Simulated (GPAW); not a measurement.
Records of electronic-structure calculations.

### N K ELNES/XANES of wurtzite (GaN)₁₋ₓ(AlN)ₓ at x = 0.875 from DFT

The cell holds 16 atoms: 7 Al, 8 N and 1 Ga. Cell: a = 6.243 Å, b = 5.407 Å, c = 5.007 Å, α = 90.0°, β = 90.0°, γ = 90.0°. 16-atom wurtzite cell, 7 of 8 Ga sites taken by Al at random, lattice constants typed for the ends and interpolated (Vegard), atoms relaxed.

| Item | Value |
| --- | --- |
| method | X-ray absorption from dipole matrix elements to empty bands, plane-wave PAW revPBE (and 2 further levels or steps) |
| program | GPAW 26.7.0 |
| settings of one run | absorber element N, edge K, core hole XCH, cutoff 500 eV, 3×3×3 k-mesh, smearing width 0.04 eV, charge keyword -1 e, hole distance 5.007 Å, k mesh spectrum 4×4×5, empty bands 88, core width tabulated 0.1163 eV |
| cost | 6 runs, 6.4 min in all on 4 MPI ranks of Arm Neoverse V2, shared host (the runs of this entry) |
| notes | The holes are only 5.0 Å apart, so the shape is probably not converged with cell size; no larger cell was run here. The mesh is coarse (0.29 Å⁻¹ between points), so small maxima may be mesh ripples. |
| absorber and edge | N K, atom 2 of the ground-state input (counted from 1) |
| surroundings | 4 Al at 1.89 Å (tetrahedral) |
| highest intensity below 16 eV | 5.2 eV above the zero, height 2.25 |
| photon energy of the zero, with the added terms | 399.7 eV (raw 407.5 eV; uncertain by a few eV) |

The N K edge of atom 2, with 4 Al at 1.89 Å (tetrahedral), has its highest intensity of the first 16 eV at 5.2 eV above the zero, near 405 eV in photon energy (uncertain by a few eV), 2.2 times the mean level of the first 20 eV (Gaussian full width 0.9 eV up to 4 eV, rising linearly to 3.5 eV at 25 eV). At the N K edge of atom 2 polarisation matters most near 5.0 eV, where the curves differ by 0.8 on this scale.

[Hosts, paths, dates, database ids (printed as entryN), source tags and the programs' standing remarks are cut or masked in the printed files.]

[Lists of maxima count a maximum above −3 eV only where it reaches 4 % of the highest in the window and stands out from its surroundings by 2 % of it (1.5 % where it reaches 55 %); shoulders and weaker maxima are passed over, and of the rest the first, up to two pre-edge ones and the few strongest are named.]
